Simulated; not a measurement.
The system is Nb(110).

The cell holds 7 atoms: 7 Nb. Cell: a = 2.858 Å, b = 2.858 Å, c = 32.001 Å, α = 90.0°, β = 90.0°, γ = 70.5°. Vacuum lies along c.

```xyz
7
Lattice="2.3335 -1.6500 0.0000 2.3335 1.6500 0.0000 0.0000 0.0000 32.0007" Properties=species:S:1:pos:R:3
Nb    0.0000    0.0000    9.0000
Nb    2.3335    0.0000   11.3335
Nb    0.0000    0.0000   13.6669
Nb    2.3335    0.0000   16.0004
Nb    0.0000    0.0000   18.3338
Nb    2.3335    0.0000   20.6673
Nb    0.0000    0.0000   23.0007
```

Level of theory: plane-wave DFT, PBE, built-in PAW. Run with metal Nb, face 110, setting PBE, built-in PAW (420 eV).

Running mean over 2.333 Å of the planar mean; the ramp of the sawtooth is left out.

Question: Predict the electron's electrostatic potential energy less the Fermi level against z.

In the vacuum the potential turns flat, and its height over the Fermi level, 4.54 eV, is the work function of the face beside that plateau.

The electron's electrostatic potential energy less the Fermi level by z:

z (Å), electron's electrostatic potential energy less the Fermi level (eV) and a bar from the least value:
```
        4        4.5 ##############################
        5        4.5 ##############################
        6        4.3 ##############################
        7        2.8 ###########################
        8       -5.9 ##########
        9      -11.0 
       10      -11.0 
       11      -10.9 
       12      -11.0 
       13      -10.9 
       14      -10.9 
       15      -10.9 
       16      -10.9 
       17      -10.9 
       18      -10.9 
       19      -10.9 
       20      -11.0 
       21      -10.9 
       22      -11.0 
       23      -11.0 
       24       -5.9 ##########
       25        2.8 ###########################
       26        4.3 ##############################
       27        4.5 ##############################
       28        4.5 ##############################
```

Measured cost of this study's runs, whether or not they are used above (Nb, 7 atoms, k-mesh 15×15×1), all on 2 threads of Arm Neoverse N1, shared host:

| run | level | cutoff | wall time |
| --- | --- | --- | --- |
| SCF | PBE | 420 eV | 2.3 min |
| SCF | LDA | 420 eV | 2.3 min |
| SCF | PBEsol | 420 eV | 2.2 min |
| SCF | RPBE | 420 eV | 2.3 min |
| SCF | r2SCAN | 500 eV | 4.2 min |
| SCF | PBE | 1170 eV | 11 min |
| SCF | PBE | 1115.7 eV | 8.9 min |
| SCF | LDA | 1115.7 eV | 8.8 min |
| relaxation of atoms | PBE | 420 eV | 4.6 min |
| SCF | PBE, spin-orbit | 420 eV | 19 min |

[Logs are printed without paths, hosts, clocks, repeated set-up lines and the standing remarks that a program may print on its own settings, such as how far it seeks lower states.]

[Hosts, paths, dates, database ids (printed as entryN), source tags and the programs' standing remarks are cut or masked in the printed files.]

[Maps of the electrostatic potential energy from the program leave out the sawtooth potential of an applied field or a dipole correction, so their vacuum need not be flat; planar profiles and work functions include it.]
